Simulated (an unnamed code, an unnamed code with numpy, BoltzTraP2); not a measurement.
## SnCl2 (invented, CdI2 type): Seebeck coefficient, 300 K against p-type doping, fitted and tested on a withheld row

System: SnCl2 (invented, CdI2 type), 1 Sn and 2 Cl in the cell, space group P-3m1. Cell as run: a = 4.204, b = 4.204, c = 6.195 Å, angles 90.0, 90.0, 120.0°, 3 atoms. From the study “SnCl2 (invented, CdI2 type): band edges, effective masses and transport”.

Method: DFT PBEsol, scalar-relativistic, plane waves, PAW (unnamed code). Settings shared by all rows: cutoff 420 eV. Semilocal functionals usually give gaps that are too small, and light masses that are too light along with them. Spin–orbit coupling is left out, which can shift and split bands of the heavier elements. The structure was built on a prototype and is not known to exist; its stability against other structures was not tested. If the crystal is layered, the relaxed spacing and all that follows from it lack the dispersion forces that bind the layers.

Boltzmann transport in rigid bands with a constant relaxation time, without phonon drag. Mean of the diagonal.

Results; the value marked ? is withheld:

```
p-type doping (cm⁻³)  Seebeck coefficient, 300 K (μV/K)
            1.000e17                              792.7
            1.000e18                              594.4
            3.000e18                              500.0
            1.000e19                                  ?
            3.000e19                              304.7
            1.000e20                              208.6
            3.000e20                              132.8
            1.000e21                               73.7
```

Q: Fit the rows given and predict the Seebeck coefficient, 300 K at p-type doping = 1.000e19 cm⁻³.

**Law.** For a non-degenerate semiconductor the Seebeck coefficient moves by (k/e) ln 10 = 198 μV/K for each decade of carriers, a straight line in log10 n. Only rows with |S| over 200 μV/K (a picked bound, near the onset of degeneracy) and past any maximum of |S| are used. In symbols, S = c0 + c1 log10 n, with Seebeck coefficient, 300 K in μV/K.

**Fit.** Least squares on 5 rows: the means are 18.5908 for log10 n and 480.08 for the value; the sums about the means are Sxx = 5.66383 and Sxy = -1105.11. So c1 = Sxy/Sxx = -195.118 and c0 = 480.08 − c1 × 18.5908 = 4107.47.

```
p-type doping (cm⁻³)  log10 n  computed     fit  computed − fit
            1.000e17       17     792.7  790.46            2.24
            1.000e18       18     594.4  595.35           -0.95
            3.000e18   18.477     500.0  502.27           -2.27
            3.000e19   19.477     304.7  307.16           -2.46
            1.000e20       20     208.6  205.11            3.49
```

The slope is -195 μV/K a decade, 98 % of the non-degenerate 198.

**Prediction.** At p-type doping = 1.000e19 cm⁻³, log10 n = 19, so the law predicts 400.23 μV/K. The computed value is 397.1 μV/K, 3.13 below the prediction (0.8 % of it). The row lies between fitted rows, so this is an interpolation. The miss is 1.3 times the rms residual of the fit, 2.42.

Measured cost of this study's runs, whether or not they are used above (unnamed code, PBEsol, SnCl2, 3 atoms, cutoff 420 eV), all on 2 threads of Intel Xeon Platinum 8488C (Sapphire Rapids), shared host:

| run | k-mesh | dense mesh | runs | wall time |
| --- | --- | --- | --- | --- |
| SCF | 6×6×4 | – | 1 | 0.88 s |
| cell relaxation | 9×9×4 | – | 1 | 18 s |
| cell relaxation | 9×9×6 | – | 2 | 4.4 to 6.1 s each |
| SCF, dense-mesh levels and bands, from a saved state | 9×9×6 | 18×18×10 | 1 | 9.8 s |
| SCF and states at listed k-points, from a saved state | 9×9×6 | – | 1 | 4.2 s |

[Launcher and loader lines and one remark on files are left out of these logs.]

[Logs are printed without paths, hosts, clocks, repeated set-up lines and the standing remarks that a program may print on its own settings, such as how far it seeks lower states.]

[Hosts, paths, dates, database ids (printed as entryN), source tags and the programs' standing remarks are cut or masked in the printed files.]
